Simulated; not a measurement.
# What other settings do to the phonons of (CdS)1(MgS)3 [001] superlattice, started as zinc blende, part 2 of 2

Wanted: the effect of changed and faulty phonon settings on (CdS)1(MgS)3 [001] superlattice, started as zinc blende.

DFT PBEsol, scalar-relativistic, plane waves, PAW.

So far. Step 2 (Zone-centre response): Before it was imposed, the acoustic sum rule was missed by 1.6e-4 eV/Å² and the charge sum rule by 0.021 e. Small misses are needed for a sound result but don't prove that mesh and cutoff are converged. The lowest optical mode is real, 59.9 cm⁻¹.

The structure was built from a prototype and need not be the compound's stable phase.

### Step 4. Test: a typed displacement of 0.08 Å

The change under test: a typed displacement of 0.08 Å. A short step drowns in force noise and a long one picks up anharmonic terms. Against the base run the input also has finite displacements, to which this key belongs, in place of linear response, in the unit cell, no field response and no Raman tensors.

Contents of input.yaml:

```yaml
crystal:
  lattice:
    - [2.8538707591, 2.8538707591, 0.0]
    - [-2.8538707591, 2.8538707591, 0.0]
    - [0.0, 0.0, 11.3326528972]
  atoms:
    - { symbol: Cd, position: [0.0, 0.0, 0.0] }
    - { symbol: Mg, position: [0.5, 0.5, 0.2543062425] }
    - { symbol: Mg, position: [0.0, 0.0, 0.5] }
    - { symbol: Mg, position: [0.5, 0.5, 0.7456937575] }
    - { symbol: S, position: [0.5, 0.0, 0.1325860847] }
    - { symbol: S, position: [1.0, 0.5, 0.3771313956] }
    - { symbol: S, position: [0.5, 0.0, 0.6228686044] }
    - { symbol: S, position: [1.0, 0.5, 0.8674139153] }
kpoints:
  mp_grid: { grid: [8, 8, 2] }
hamiltonian:
  xc: pbesol
scf:
  occupations: { method: fixed }
output:
  eigenvalues: true
phonons:
  method: fd
  supercell: [1, 1, 1]
  amplitude: 0.08
```

Run with:

```
dft run input.yaml --threads 4 --pin off --max-ram 14336MiB --backend cpu --events-out ev --progress --plain --runs-dir out
```

Numbers of over 12 decimals in the logs are rounded to 6 here.

The program printed:

```text
[...]
Crystal: 8 atoms, lattice volume = 184.599 Å³
Basis set: ecut = 420 eV, 3605 PW (Γ), exchange–correlation on 54×54×160 points (8 copies of the dense FFT grid, shifted against one another)
Bands: 45, of which v1, the nominal top of the filled ones, is band 37 counted from 1 (36 counted from 0)
Symmetry: 8 space group operations
k-points: 30 of 128
[...]
SCF iter   1: F=—  HF=-17469.516887 eV  |F-HF|=—  |Δ(HF+E_count)|=         —  Δρ=4.01e-3  dr2=4.58e-2  ethr=1.77e-3  ⟨swp⟩=4.8  Hψ=4286  notcnv=0  defer=162
[...]
SCF iter   8: F=-17469.504642 eV  HF=-17469.504642 eV  |F-HF|=7.89e-10  |Δ(HF+E_count)|=   2.54e-8  Δρ=7.19e-7  dr2=9.56e-10  ethr=1.35e-12  ⟨swp⟩=12.3  Hψ=7942  notcnv=0
SCF 1 converged in 8 iterations: F = -17469.504642 eV  dr2 = 9.56e-10
[...]
Symmetry: 1 space group operations
k-points: 68 of 128 (time reversal used)
[...]
iter 1 solved again at ethr=1.07e-5 eV; its pass at ethr=3.10e-3 eV (dr2=7.95e-3 eV) is discarded
[...]
SCF iter   9: F=-17469.485411 eV  HF=-17469.485411 eV  |F-HF|=1.46e-11  |Δ(HF+E_count)|=  9.90e-10  Δρ=1.78e-7  dr2=7.91e-11  ethr=1.00e-12  ⟨swp⟩=3.2  Hψ=12048  notcnv=0
SCF 2 converged in 9 iterations: F = -17469.485411 eV  dr2 = 7.91e-11
[...]
SCF iter   9: F=-17469.483893 eV  HF=-17469.483893 eV  |F-HF|=2.55e-11  |Δ(HF+E_count)|=  1.42e-10  Δρ=1.37e-7  dr2=2.80e-11  ethr=1.00e-12  ⟨swp⟩=4.0  Hψ=9784  notcnv=0
SCF 3 converged in 9 iterations: F = -17469.483893 eV  dr2 = 2.80e-11
[...]
SCF iter   9: F=-17469.482450 eV  HF=-17469.482450 eV  |F-HF|=7.28e-12  |Δ(HF+E_count)|=  2.55e-11  Δρ=9.33e-8  dr2=1.46e-11  ethr=1.00e-12  ⟨swp⟩=4.0  Hψ=9792  notcnv=0
SCF 4 converged in 9 iterations: F = -17469.482450 eV  dr2 = 1.46e-11
[...]
SCF iter   7: F=-17469.482462 eV  HF=-17469.482462 eV  |F-HF|=5.46e-11  |Δ(HF+E_count)|=  1.67e-10  Δρ=2.07e-7  dr2=6.51e-11  ethr=1.00e-12  ⟨swp⟩=4.0  Hψ=9785  notcnv=0
SCF 5 converged in 7 iterations: F = -17469.482462 eV  dr2 = 6.51e-11
[...]
SCF iter   9: F=-17469.481573 eV  HF=-17469.481573 eV  |F-HF|=1.46e-11  |Δ(HF+E_count)|=  1.06e-10  Δρ=8.88e-8  dr2=1.93e-11  ethr=1.00e-12  ⟨swp⟩=4.1  Hψ=10413  notcnv=0
SCF 6 converged in 9 iterations: F = -17469.481573 eV  dr2 = 1.93e-11
[...]
SCF iter   8: F=-17469.481740 eV  HF=-17469.481740 eV  |F-HF|=0.00e0  |Δ(HF+E_count)|=  1.16e-10  Δρ=6.76e-8  dr2=1.45e-11  ethr=1.00e-12  ⟨swp⟩=4.0  Hψ=9593  notcnv=0
SCF 7 converged in 8 iterations: F = -17469.481740 eV  dr2 = 1.45e-11
[...]
SCF iter   9: F=-17469.483624 eV  HF=-17469.483624 eV  |F-HF|=3.27e-11  |Δ(HF+E_count)|=  4.62e-10  Δρ=1.63e-7  dr2=9.46e-11  ethr=1.00e-12  ⟨swp⟩=5.0  Hψ=10093  notcnv=0
SCF 8 converged in 9 iterations: F = -17469.483624 eV  dr2 = 9.46e-11
[...]
SCF iter   8: F=-17469.483528 eV  HF=-17469.483528 eV  |F-HF|=3.64e-12  |Δ(HF+E_count)|=  6.18e-11  Δρ=8.70e-8  dr2=1.97e-11  ethr=1.00e-12  ⟨swp⟩=4.0  Hψ=9792  notcnv=0
SCF 9 converged in 8 iterations: F = -17469.483528 eV  dr2 = 1.97e-11
SCF converged after 8 iterations
Free energy (F): -17469.504642 eV
[...]
Internal energy: -17469.504642 eV  (E = F + TS)
E sigma→0 (E₀):  -17469.504642 eV
Fermi energy:    4.235933 eV
[...]
--- Forces (eV/Å), atoms counted from 1 ---
  atom   1  Cd     0.00000000    -0.00000000     0.00000000
  atom   2  Mg     0.00000000    -0.00000000     0.00064074
  atom   3  Mg     0.00000000     0.00000000     0.00000000
  atom   4  Mg     0.00000000     0.00000000    -0.00064074
  atom   5  S     -0.00000000    -0.00000000    -0.00021200
  atom   6  S     -0.00000000    -0.00000000    -0.00009661
  atom   7  S     -0.00000000     0.00000000     0.00009661
  atom   8  S     -0.00000000     0.00000000     0.00021200
  max |Σ_I F_I| component: 4.10e-26 eV/Å
--- Band table (eV; the first three rows and the last of 30) ---
  k-point 0: bands = [... 33 lower, 3.4660, 4.1095, 4.2359, 4.2359, 6.7466, 7.7973, 8.8281, 8.8422, ... 4 higher]
  k-point 1: bands = [... 33 lower, 3.6824, 3.6824, 4.1623, 4.1623, 7.4418, 7.9767, 8.0774, 8.4154, ... 4 higher]
  k-point 2: bands = [... 33 lower, 3.4939, 3.7934, 4.0061, 4.2176, 7.2427, 8.1096, 8.9821, 9.0825, ... 4 higher]
  k-point 29: bands = [... 33 lower, 2.6283, 2.7115, 2.7282, 2.7282, 8.3199, 8.3199, 8.6240, 8.6240, ... 4 higher]
--- Phonons: 8 displaced members + reference (amplitude 0.08 Å, Σ member SCF iterations 68) ---
  symmetry images taken by strict's conditions (phonons.symmetry_images: auto; settled by no image being taken that strict refuses)
  ASR residual: 2.787e-3 → 0.000e0 eV/Å²; symmetrization residual: 1.757e-3 eV/Å²
  largest component of a force at the reference: 6.4e-4 eV/Å
[...]
density of states and harmonic sums: on the 15×15×6 q-mesh, interpolated from the force constants of a 1×1×1 supercell (no non-analytic term)
  largest difference from the sums on the solved wave vectors: F 2.94e-1 eV, S 5.52e-4 and C_V 2.58e-4 eV/K
  zero-point energy: 0.336663 eV/cell   skipped modes (ω ≤ 0): 3   left out of the sums: 9.26e-5 of the cell's modes: C_V's classical limit lies that fraction below 3 k_B per atom; for a crystal, a wire or a layer, F and S can be off by more, and a phonons.interpolated_qmesh denser along its periods is the remedy for the sampling
```

Run time: 86 s. Hardware: 4 threads of Arm Neoverse V2, shared host; peak memory 0.79 GiB; 5.7 min of CPU time.

This step gave:

```
sum-rule residual before enforcement                    : 0.002787 eV/Å²
highest optical mode at the zone centre (no LO-TO term) : 390.3 cm⁻¹
lowest optical zone-centre mode                         : 59.1 cm⁻¹
```

Without the LO-TO term. Patterns of degenerate modes are one choice out of their space. Modes at Γ, with each element's share of the kinetic energy:

```csv
mode,frequency (cm⁻¹),symmetry,Cd %,Mg %,S %
1,0.0,acoustic,36,23,41
2,0.0,acoustic,36,23,41
3,0.0,acoustic,36,23,41
4,59.1,E,47,21,32
5,59.1,E,47,21,32
6,87.9,E,0,46,53
7,87.9,E,0,46,53
8,109.6,E,1,48,51
9,109.6,E,1,48,51
10,125.1,B2,44,20,36
11,171.1,A1,0,40,60
12,250.6,B2,19,23,57
13,254.4,E,15,1,84
14,254.4,E,15,1,84
15,282.3,A1,0,0,100
16,328.6,B2,0,71,29
17,328.8,E,0,52,48
18,328.8,E,0,52,48
19,330.3,E,0,55,45
20,330.3,E,0,55,45
21,340.9,E,0,54,46
22,340.9,E,0,54,46
23,367.7,B2,1,63,36
24,390.3,A1,0,60,40
```

With finite displacements and a typed displacement of 0.08 Å in place of linear response, the modes at Γ move by up to 1.6 cm⁻¹.

### Step 5. Outcome

```
highest optical mode at the zone centre (no LO-TO term), base                           : 389 cm⁻¹
lowest optical zone-centre mode, base                                                   : 59.9 cm⁻¹
highest optical mode at the zone centre (no LO-TO term), a typed displacement of 0.08 Å : 390 cm⁻¹
lowest optical zone-centre mode, a typed displacement of 0.08 Å                         : 59.1 cm⁻¹
```

What this shows: With a key typed from memory the run was refused at the start: a misspelt key. With finite displacements and a typed displacement of 0.08 Å in place of linear response, the modes at Γ move by up to 1.6 cm⁻¹. With the field response the log warns that the k mesh is coarse for the force constants too, so the frequencies may not be converged. The starting cell was built on a prototype and not taken from a measurement, so the phase need not exist. These are harmonic frequencies at zero temperature: anharmonic shifts, linewidths and thermal expansion are left out.

[Logs are printed without paths, hosts, clocks, repeated set-up lines and the standing remarks that a program may print on its own settings, such as how far it seeks lower states.]

[Hosts, paths, dates, database ids (printed as entryN), source tags and the programs' standing remarks are cut or masked in the printed files.]
